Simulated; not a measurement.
## 1T-NiS2 monolayer in a perpendicular field

Wanted: the out-of-plane response of the 1T-NiS2 monolayer. A positive field points along +c.

Calculated with an electronic-structure code; plane-wave DFT, PBE-D3(BJ), built-in PAW.

## Step 1: The starting structure

The cell holds 3 atoms: 2 S and 1 Ni. Cell: a = 3.350 Å, b = 3.350 Å, c = 20.037 Å, α = 90.0°, β = 90.0°, γ = 120.0°. Vacuum lies along c.

## Step 2: Relaxing the slab

The starting cell is a guess, so the in-plane lattice and the atoms are relaxed first, with the slab cut off from its images along the normal. The program lengthens the vector along the normal by itself, so c and the volume that it reports differ from the typed ones.

input.yaml

```yaml
crystal:
  lattice:
    - [3.35, 0.0, 0.0]
    - [-1.675, 2.9011851027, 0.0]
    - [0.0, 0.0, 20.0374127384]
  atoms:
    - { symbol: S, position: [0.6666666667, 0.3333333333, 0.4491597851] }
    - { symbol: Ni, position: [0.0, 0.0, 0.5] }
    - { symbol: S, position: [0.3333333333, 0.6666666667, 0.5508402149] }
  periodic: [true, true, false]
kpoints:
  mp_grid: { grid: [12, 12, 1] }
hamiltonian:
  xc: pbe
  dispersion: d3bj
scf:
  occupations: { method: fermi_dirac, width: 0.05 }
  convergence: { dr2_threshold: 1.0e-09 }
relax:
  f_tol: 0.004
  max_steps: 90
  cell: {}
output:
  write_potential: true
  write_density: true
  volumetric_format: npy
```

On the command line:

```console
$ dft run input.yaml --threads 2 --pin off --max-ram 3072MiB --backend cpu --events-out ev --progress --plain --runs-dir out
```

Numbers of over 12 decimals in the logs are rounded to 6 here.

The log of the run:

```text
Warning: crystal.periodic: the lattice vector that does not repeat stood 0.000° off the slab's normal, 20.037 Å along it as the deck builds it. The run solves the slab on a vector along the normal, 27.875 Å long, with every atom where it was (on the deck's vector they left 18.00 Å outside them, and the widest stretch free of ions among them is 1.02 Å). A fractional position that the run reports is one of the run's ce [...]
Warning: relax.cell: scf.convergence.dr2_threshold = 1e-9 eV is looser than the 2.07040329873e-10 eV advised for a relaxation that steers and ends on the stress (1e-10 eV for each atom of the cell: 3, times the square of relax.cell.stress_2d_tol = 0.05 N/m over 12.0 Å (the atoms' height at the walk's start and 5 Å past either face), 4.154e-2 GPa, over a crystal's default 0.05). What an SCF threshold leaves in a stress goes as its square root, and in the free energy as the threshold itself, and one threshold admits the most on a small cell: [figures from the program's tests cut] Set scf.convergence.dr2_threshold to 2.07040329873e-10 eV or tighter. [rest of the remark cut]
crystal.periodic: the lattice vector that does not repeat stood 0.000° off the slab's normal, 20.037 Å along it as the deck builds it. The run solves the slab on a vector along the normal, 27.875 Å long, with every atom where it was (on the deck's vector they left 18.00 Å outside them, and the widest stretch free of ions among them is 1.02 Å). A fractional position that the run reports is one of the run's cell, which [...]
Engine: dft, aarch64-unknown-linux-gnu
Pseudopotentials: kind: paw
Pseudopotential: S, paw, valence charge 6, recommended cutoff 420 eV (normal), S.paw
Pseudopotential: Ni, paw, valence charge 18, recommended cutoff 420 eV (normal), Ni.paw
Functional definition: PBE
  parameter kappa = 0.804
  parameter beta = 0.066725
  exchange = pbe_x(kappa = kappa, mu = beta*pi^2/3)
  correlation = pbe_c(beta = beta)
Crystal: 3 atoms, lattice volume = 270.915 Å³
Basis set: ecut = 420 eV, 5385 PW (Γ), exchange–correlation on 48×48×384 points (8 copies of the dense FFT grid, shifted against one another)
Bands: 19, of which v1, the nominal top of the filled ones, is band 15 counted from 1 (14 counted from 0)
Symmetry: 12 space group operations
Space group: P-3m1 (ITA 164), of the structure as read, at distance tolerance 6.5e-5 Å
k-points: 19 of 144
Non-local potential: S, projectors of the file, l = 0: 2, l = 1: 2, l = 2: 2
Non-local potential: Ni, projectors of the file, l = 0: 3, l = 1: 2, l = 2: 3, l = 3: 1
PAW form: soft (Blöchl's): semilocal exchange-correlation on the pseudo side does not see the compensation charge
PAW one-centre angular grid: S, 110 points (default); XC on 64 Gauss nodes
PAW one-centre angular grid: Ni, 590 points (default); XC on 64 Gauss nodes
Initial density: superposition of atomic densities (neutral atoms: chi_scale 0, normalization atom), corrected by the library's trained network
Initial wavefunctions: pseudopotential atomic-orbital guess
Functional: x = pbe(κ = 0.804, μ = 0.219515), c = pbe(β = 0.066725)
SCF iter   1: F=—  HF=-7644.989132 eV  |F-HF|=—  |Δ(HF+E_count)|=         —  Δρ=3.02e-3  dr2=1.76e-2  ethr=1.77e-3  ⟨swp⟩=13.2  Hψ=3170  notcnv=0
preconditioner: auto → none  [insulator: Δε(μ)=0.510 eV  Ē_g=9.021 eV  σ=0.050 eV  W_gap=0.99  n_scr=16 (ndim 8)  ℏωp=10.6 eV  f_vac=0.790  D(μ)=0.03/eV (n_scr^D=0)  ε∞_Penn≈2.4]
SCF iter   2: F=—  HF=-7645.004556 eV  |F-HF|=—  |Δ(HF+E_count)|=   1.54e-2  Δρ=9.03e-3  dr2=1.75e-1  ethr=5.87e-5  ⟨swp⟩=3.3  Hψ=1118  notcnv=0
preconditioner: auto → LDOS  [insulator: Δε(μ)=0.400 eV  Ē_g=9.071 eV  σ=0.050 eV  W_gap=0.96  n_scr=16 (ndim 8)  ℏωp=10.6 eV  f_vac=0.790  D(μ)=0.09/eV (n_scr^D=2)  ε∞_Penn≈2.4  β→1.0]
SCF iter   3: F=—  HF=-7644.988931 eV  |F-HF|=—  |Δ(HF+E_count)|=   1.56e-2  Δρ=2.16e-3  dr2=9.71e-3  ethr=5.87e-5  ⟨swp⟩=3.3  Hψ=885  notcnv=0
SCF iter   4: F=—  HF=-7644.987845 eV  |F-HF|=—  |Δ(HF+E_count)|=   1.09e-3  Δρ=8.15e-5  dr2=3.41e-5  ethr=3.24e-5  ⟨swp⟩=2.7  Hψ=667  notcnv=0
SCF iter   5: F=—  HF=-7644.987942 eV  |F-HF|=—  |Δ(HF+E_count)|=   9.69e-5  Δρ=1.85e-4  dr2=4.99e-5  ethr=1.14e-7  ⟨swp⟩=3.4  Hψ=892  notcnv=0
SCF iter   6: F=—  HF=-7644.987929 eV  |F-HF|=—  |Δ(HF+E_count)|=   1.29e-5  Δρ=2.26e-5  dr2=6.79e-7  ethr=1.14e-7  ⟨swp⟩=2.6  Hψ=624  notcnv=0
SCF iter   7: F=—  HF=-7644.987930 eV  |F-HF|=—  |Δ(HF+E_count)|=   1.02e-6  Δρ=1.19e-5  dr2=3.76e-7  ethr=2.26e-9  ⟨swp⟩=3.4  Hψ=899  notcnv=0
SCF iter   8: F=—  HF=-7644.987930 eV  |F-HF|=—  |Δ(HF+E_count)|=   3.91e-8  Δρ=2.94e-6  dr2=2.68e-8  ethr=1.25e-9  ⟨swp⟩=1.9  Hψ=491  notcnv=0
SCF iter   9: F=-7644.987930 eV  HF=-7644.987930 eV  |F-HF|=5.75e-10  |Δ(HF+E_count)|=   2.16e-9  Δρ=6.43e-7  dr2=9.47e-10  ethr=3.33e-12  ⟨swp⟩=11.1  Hψ=3511  notcnv=0
SCF 1 converged in 9 iterations: F = -7644.987930 eV  dr2 = 9.47e-10
  greatest PAW one-centre occupation: 1.000 electrons in one spin orbital (limit 2), on the Ni atom at site 1 (counted from 0), in its partial waves of l = 1
relax step   1: F+E_penalty+E_count = -7644.98792966 eV  Δ(F+E_penalty+E_count) = +0.000e0 eV  max|allowed force component| = 1.949e0 eV/Å  Δτ_max = 0.0000 Å  P = +4.377 N/m  Ω = 270.915 Å³  fix = [c, alpha, beta]  reactions: c +0.000 N/m  (9 SCF iters, accepted)
Crystal: 3 atoms, lattice volume = 263.923 Å³
Basis set: ecut = 420 eV, 5253 PW (Γ), exchange–correlation on 48×48×384 points (8 copies of the dense FFT grid, shifted against one another)
Initial density: handed on by an earlier stage of this run
Initial wavefunctions: those handed on with the density
iter 1 solved again at ethr=1.26e-4 eV; its pass at ethr=3.10e-3 eV (dr2=3.79e-2 eV) is discarded
SCF iter   1: F=—  HF=-7645.255147 eV  |F-HF|=—  |Δ(HF+E_count)|=         —  Δρ=6.58e-3  dr2=3.87e-2  ethr=1.26e-4  ⟨swp⟩=3.0  Hψ=3061  notcnv=0
preconditioner: auto → none  [insulator: Δε(μ)=0.684 eV  Ē_g=8.776 eV  σ=0.050 eV  W_gap=1.00  n_scr=16 (ndim 8)  ℏωp=10.7 eV  f_vac=0.781  D(μ)=0.00/eV (n_scr^D=0)  ε∞_Penn≈2.5]
SCF iter   2: F=—  HF=-7645.276607 eV  |F-HF|=—  |Δ(HF+E_count)|=   2.15e-2  Δρ=1.19e-2  dr2=2.92e-1  ethr=1.26e-4  ⟨swp⟩=2.1  Hψ=663  notcnv=0  recentre
SCF iter   3: F=—  HF=-7645.253851 eV  |F-HF|=—  |Δ(HF+E_count)|=   2.28e-2  Δρ=5.76e-3  dr2=4.82e-2  ethr=1.26e-4  ⟨swp⟩=3.8  Hψ=1032  notcnv=0
SCF iter   4: F=—  HF=-7645.248723 eV  |F-HF|=—  |Δ(HF+E_count)|=   5.13e-3  Δρ=2.56e-3  dr2=4.22e-3  ethr=1.26e-4  ⟨swp⟩=2.1  Hψ=475  notcnv=0
[...]
Crystal: 3 atoms, lattice volume = 264.030 Å³
iter 1 solved again at ethr=6.29e-6 eV; its pass at ethr=3.10e-3 eV (dr2=1.89e-3 eV) is discarded
SCF iter   1: F=—  HF=-7645.267589 eV  |F-HF|=—  |Δ(HF+E_count)|=         —  Δρ=1.45e-3  dr2=1.93e-3  ethr=6.29e-6  ⟨swp⟩=3.5  Hψ=2852  notcnv=0
preconditioner: auto → none  [insulator: Δε(μ)=0.516 eV  Ē_g=8.661 eV  σ=0.050 eV  W_gap=0.99  n_scr=16 (ndim 8)  ℏωp=10.7 eV  f_vac=0.780  D(μ)=0.02/eV (n_scr^D=0)  ε∞_Penn≈2.5]
SCF iter   2: F=—  HF=-7645.267727 eV  |F-HF|=—  |Δ(HF+E_count)|=   1.39e-4  Δρ=1.77e-3  dr2=6.13e-3  ethr=6.29e-6  ⟨swp⟩=2.1  Hψ=534  notcnv=0  recentre
SCF iter   3: F=—  HF=-7645.267997 eV  |F-HF|=—  |Δ(HF+E_count)|=   2.69e-4  Δρ=1.96e-3  dr2=8.47e-3  ethr=6.29e-6  ⟨swp⟩=3.6  Hψ=820  notcnv=0
SCF iter   4: F=—  HF=-7645.267151 eV  |F-HF|=—  |Δ(HF+E_count)|=   8.46e-4  Δρ=2.27e-4  dr2=4.67e-5  ethr=6.29e-6  ⟨swp⟩=2.5  Hψ=573  notcnv=0
SCF iter   5: F=—  HF=-7645.267184 eV  |F-HF|=—  |Δ(HF+E_count)|=   3.25e-5  Δρ=5.22e-5  dr2=4.58e-6  ethr=1.56e-7  ⟨swp⟩=3.0  Hψ=740  notcnv=0
SCF iter   6: F=—  HF=-7645.267187 eV  |F-HF|=—  |Δ(HF+E_count)|=   3.63e-6  Δρ=1.52e-5  dr2=3.94e-7  ethr=1.53e-8  ⟨swp⟩=2.8  Hψ=695  notcnv=0
SCF iter   7: F=—  HF=-7645.267193 eV  |F-HF|=—  |Δ(HF+E_count)|=   5.48e-6  Δρ=5.76e-6  dr2=6.29e-8  ethr=1.31e-9  ⟨swp⟩=2.7  Hψ=640  notcnv=0
SCF iter   8: F=—  HF=-7645.267193 eV  |F-HF|=—  |Δ(HF+E_count)|=   1.94e-9  Δρ=1.13e-6  dr2=2.20e-9  ethr=2.10e-10  ⟨swp⟩=1.9  Hψ=531  notcnv=0
SCF iter   9: F=-7645.267193 eV  HF=-7645.267193 eV  |F-HF|=1.93e-10  |Δ(HF+E_count)|=  5.20e-10  Δρ=2.38e-7  dr2=1.15e-10  ethr=3.33e-12  ⟨swp⟩=11.1  Hψ=2801  notcnv=0
SCF 3 converged in 9 iterations: F = -7645.267193 eV  dr2 = 1.15e-10
relax step   3: F+E_penalty+E_count = -7645.26719272 eV  Δ(F+E_penalty+E_count) = -1.867e-2 eV  max|allowed force component| = 6.172e-2 eV/Å  Δτ_max = 0.0336 Å  P = +0.470 N/m  Ω = 264.030 Å³  energy of the carried Pulay correction = +2.089e-4 eV  fix = [c, alpha, beta]  reactions: c +0.000 N/m  (9 SCF iters, accepted)
[...]
relax step   4: F+E_penalty+E_count = -7645.26794361 eV  Δ(F+E_penalty+E_count) = -7.509e-4 eV  max|allowed force component| = 3.271e-3 eV/Å  Δτ_max = 0.0015 Å  P = +0.079 N/m  Ω = 265.154 Å³  energy of the carried Pulay correction = +1.744e-4 eV  fix = [c, alpha, beta]  reactions: c +0.000 N/m  (8 SCF iters, accepted)
[...]
relax step   5: F+E_penalty+E_count = -7645.26796099 eV  Δ(F+E_penalty+E_count) = -1.739e-5 eV  max|allowed force component| = 5.768e-4 eV/Å  Δτ_max = 0.0006 Å  P = +0.002 N/m  Ω = 265.474 Å³  energy of the carried Pulay correction = +1.646e-4 eV  fix = [c, alpha, beta]  reactions: c +0.000 N/m  (8 SCF iters, accepted)
Initial wavefunctions: pseudopotential atomic-orbital guess (no wavefunctions were taken with the density)
iter 1 solved again at ethr=6.08e-7 eV; its pass at ethr=3.10e-3 eV (dr2=1.82e-4 eV) is discarded
SCF iter   1: F=—  HF=-7645.267812 eV  |F-HF|=—  |Δ(HF+E_count)|=         —  Δρ=6.53e-6  dr2=2.07e-8  ethr=6.08e-7  ⟨swp⟩=5.0  Hψ=4577  notcnv=0
eigensolver tolerance schedule: the retry pair's looser diagonalisation over-reported the residual by 8801.92 of it (diagonalisation noise at an unbounded share of the residual, at the tolerance the schedule requests for it); recorded, not acted on — ethr = c·dr2/N_el stays at c = 1.0e-1
SCF iter   2: F=—  HF=-7645.267833 eV  |F-HF|=—  |Δ(HF+E_count)|=   2.08e-5  Δρ=8.57e-6  dr2=1.32e-7  ethr=6.91e-11  ⟨swp⟩=5.4  Hψ=1319  notcnv=0
SCF iter   3: F=—  HF=-7645.267834 eV  |F-HF|=—  |Δ(HF+E_count)|=   3.07e-7  Δρ=3.84e-5  dr2=3.28e-6  ethr=6.91e-11  ⟨swp⟩=3.3  Hψ=848  notcnv=0  recentre
SCF iter   4: F=—  HF=-7645.267833 eV  |F-HF|=—  |Δ(HF+E_count)|=   3.04e-7  Δρ=1.91e-6  dr2=5.83e-9  ethr=6.91e-11  ⟨swp⟩=4.2  Hψ=951  notcnv=0
SCF iter   5: F=-7645.267833 eV  HF=-7645.267833 eV  |F-HF|=4.98e-10  |Δ(HF+E_count)|=  2.27e-10  Δρ=4.78e-7  dr2=1.53e-10  ethr=3.33e-12  ⟨swp⟩=13.6  Hψ=3352  notcnv=0
SCF 6 converged in 5 iterations: F = -7645.267833 eV  dr2 = 1.53e-10
relax step   6: F+E_penalty+E_count = -7645.26783325 eV  Δ(F+E_penalty+E_count) = +1.277e-4 eV  max|allowed force component| = 4.869e-4 eV/Å  Δτ_max = 0.0000 Å  P = -0.000 N/m  Ω = 265.474 Å³  fix = [c, alpha, beta]  reactions: c -0.000 N/m  stress off target by 1.29e-4 N/m on what of the cell is left free  SCF on the basis re-selected at this cell (its energy is not comparable with the rows above)  (5 SCF iters)
basis re-selected at this cell: Δ(F+E_penalty+E_count) = +1.277e-4 eV, ΔP = -0.002 N/m vs the last step (what re-selecting the basis moved, of the pressure what is left beyond the Pulay correction that the steps carried, after the strain that the cell walked since its last selection, with what the two solves' SCF thresholds leave and, on support functions, any second-order correction that the steps lacked; it is no m [...]
WARN: The output density's exchange-correlation potential varies sharply where the density is thin. Do not read a vacuum level from v_tot or v_xc, or from such a field of the output density. On a cell that repeats whose density bears no net charge and no dipole along the vacuum's axis use v_es (v_loc + v_h of the components); under efield.dipole_correction with no amplitude use v_es + v_field, which holds any externa [...]
SCF converged after 5 iterations
Free energy (F): -7645.267833 eV
Harris-Foulkes:  -7645.267833 eV  (|F-HF|=4.98e-10)
Internal energy: -7645.267553 eV  (E = F + TS)
E sigma→0 (E₀):  -7645.267693 eV
Entropy (-TS):   -0.000280 eV (-0.093 meV/atom)
Fermi energy:    -5.497612 eV
--- Per-component energies (eV) ---
  E_band       = -872.938002
  E_kinetic    = 494.126427
  E_local      = -55705.725318  (includes V_loc(G=0)·N_el)
  E_nonlocal   = 687.296884
  E_hartree    = 27230.779214
  E_xc         = -278.796575
  E_vxc        = -283.950566  (∫ρ·V_xc dr)
  E_paw        = -2825.444505  (= ΣΔE_a)
  E_vpaw       = -526.244230  (= ΣTr[D̂ρ^β])
  E_aug_tail   = 0.000544  (compensation charges beyond the density's cutoff)
  E_ewald      = 22753.219481
  E_disp       = -0.723705  (pairwise vdW)
  E_smearing   = -0.000280  (= −TS)
  E_closure    = 0.000000  (closes the sum)
  Σ components = -7645.267833   (vs F -7645.267833, Δ=0.00e0)
--- Forces (eV/Å), atoms counted from 1 ---
  atom   1  S      0.00000000     0.00000000     0.00048686
  atom   2  Ni     0.00000000     0.00000000     0.00000000
  atom   3  S      0.00000000    -0.00000000    -0.00048686
  max |Σ_I F_I| component: 4.63e-18 eV/Å
--- 2D stress c σ (N/m, compression-positive) ---
       -0.000129      -0.000000      -0.000000
       -0.000000      -0.000129      -0.000000
       -0.000000      -0.000000      -0.000000
  P = ½ c Tr σ = -0.0001 N/m
--- Band table (eV; the first three rows and the last of 19) ---
  k-point 0: bands = [... 11 lower, -7.1557, -6.5887, -5.7321, -5.7321, -3.8562, -3.8562, -0.5781, -0.4298]
  k-point 1: bands = [... 11 lower, -7.2530, -6.4566, -6.0273, -5.8166, -4.2288, -3.9155, -0.4381, -0.3005]
  k-point 2: bands = [... 11 lower, -7.5421, -6.5387, -6.1649, -6.0853, -4.9502, -4.0169, -0.0705, 0.0284]
  k-point 18: bands = [... 11 lower, -8.7821, -8.0327, -7.2084, -7.2084, -4.9234, -4.9234, 1.1873, 2.8883]
  the weakly bound empty levels are not read free of the cell's end (no_gap_told)
--- Relaxed structure (5 steps of the walk, 5 accepted, 1 SCFs on fresh bases) ---
  F+E_penalty+E_count = -7645.26783325 eV   max|allowed force component| = 4.869e-4 eV/Å   (the final SCF, on the basis selected at the relaxed cell)
  cell:  # Å, volume = 265.4745 Å³
    - [3.316194, 0, 0]
    - [-1.658097, 2.871909, 0]
    - [0, 0, 27.874825]
  atoms:
    - { symbol: S, position: [0.666667, 0.333333, 0.317101] }
    - { symbol: Ni, position: [0, 0, 0.359418] }
    - { symbol: S, position: [0.333333, 0.666667, 0.401735] }
```

Elapsed: 79 s, on 2 threads of Arm Neoverse N1, shared host; peak memory 0.51 GiB; 83 s of CPU time.

This run has no spin polarisation, although Ni can carry a moment.

The steps of the relaxation:

```
step  energy less that of the first step (eV)  largest force component (eV/Å)  volume (Å³)
   1                                   0.0000                          1.9489       270.91
   2                                  -0.2606                          0.4917       263.92
   3                                  -0.2793                          0.0617       264.03
   4                                  -0.2800                          0.0033       265.15
   5                                  -0.2800                          0.0006       265.47
  6*                                  -0.2799                          0.0005       265.47
```

Relaxation steps marked * repeat the geometry before them on a plane-wave basis chosen anew for their cell, so energy and pressure can jump there.

Forces are held to the 12 operations that the run works with; a distortion that breaks them can't arise in this run.

```
cell as run  before  after  change
      a (Å)   3.350  3.316  -1.0 %
      b (Å)   3.350  3.316  -1.0 %
```

The atoms that moved most (Å, along periodic axes as changes of fractional coordinates times the final cell, across vacuum about the mean position):

```
atom     dx     dy      dz  length
  S3  0.000  0.000   0.161   0.161
  S1  0.000  0.000  -0.161   0.161
```

Final coordinates:

```xyz
3
Lattice="3.3162 0.0000 0.0000 -1.6581 2.8719 0.0000 0.0000 0.0000 27.8748" Properties=species:S:1:pos:R:3
S     1.6581    0.9573    8.8391
Ni    0.0000    0.0000   10.0187
S     0.0000    1.9146   11.1983
```

This step gave:

| Property | Result |
| --- | --- |
| energy at zero smearing | -7645.2677 eV |

The lattice constant a goes from 3.350 to 3.316 Å.

[end of part 1 of 3]

[Logs are printed without paths, hosts, clocks, repeated set-up lines and the standing remarks that a program may print on its own settings, such as how far it seeks lower states.]

[Hosts, paths, dates, database ids (printed as entryN), source tags and the programs' standing remarks are cut or masked in the printed files.]

[Maps of the electrostatic potential energy from the program leave out the sawtooth potential of an applied field or a dipole correction, so their vacuum need not be flat; planar profiles and work functions include it.]
